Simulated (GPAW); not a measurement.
Computed results, one entry a study.

### STM contrast on 2H-NbSSe monolayer

The cell holds 3 atoms: 1 Se, 1 Nb and 1 S. Cell: a = 3.410 Å, b = 3.410 Å, c = 17.228 Å, α = 90.0°, β = 90.0°, γ = 120.0°. Vacuum lies along c.

```
method                              : GPAW, PAW setups; slab in vacuum (and 1 further level or step)
program                             : GPAW 26.7.0
settings of one run                 : mode pw, cutoff 400 eV, PBE, k mesh (9, 9), fermi-dirac smearing, smearing width 0.05 eV, nbands 160, dipole on, probe 4.8 Å, height 3 Å, vac 7 Å, STM (-0.5, 0.5) V
cost                                : 3 runs, 2.6 min in all on 1 thread of INTEL XEON PLATINUM 8581C at 2.10GHz (Emerald Rapids), shared host (the runs of this entry)
notes                               : The images are of Tersoff-Hamann type: an s-wave tip, no tip-sample forces, heights closer than in a microscope. The relaxation of atoms and cell ran in a fully periodic cell without the dipole layer, so the atoms of this polar layer felt a small spurious field. The cell holds an odd number of electrons, so without spin polarisation it must come out metallic and without a moment, whatever its true state. The layer’s cell and atoms come from the relaxation; spin-orbit coupling and temperature are left out.
work function, upper and lower face : 5.860 and 5.633 eV
dipole along the normal             : -0.0126 e Å
corrugation at -0.5 V               : 0.866 Å
corrugation at 0.5 V                : 0.563 Å
```

The corrugation at constant current is largest at -0.5 V, where the tip height varies by 0.87 Å over the cell. Negative sample bias images filled states, positive bias empty ones. The two faces differ by 0.23 eV, the step that the slab's dipole makes (e p/(ε0 A) gives 0.23 eV), so the dipole layer is needed.

[Logs are printed without paths, hosts, clocks, repeated set-up lines and the standing remarks that a program may print on its own settings, such as how far it seeks lower states.]

[Hosts, paths, dates, database ids (printed as entryN), source tags and the programs' standing remarks are cut or masked in the printed files.]
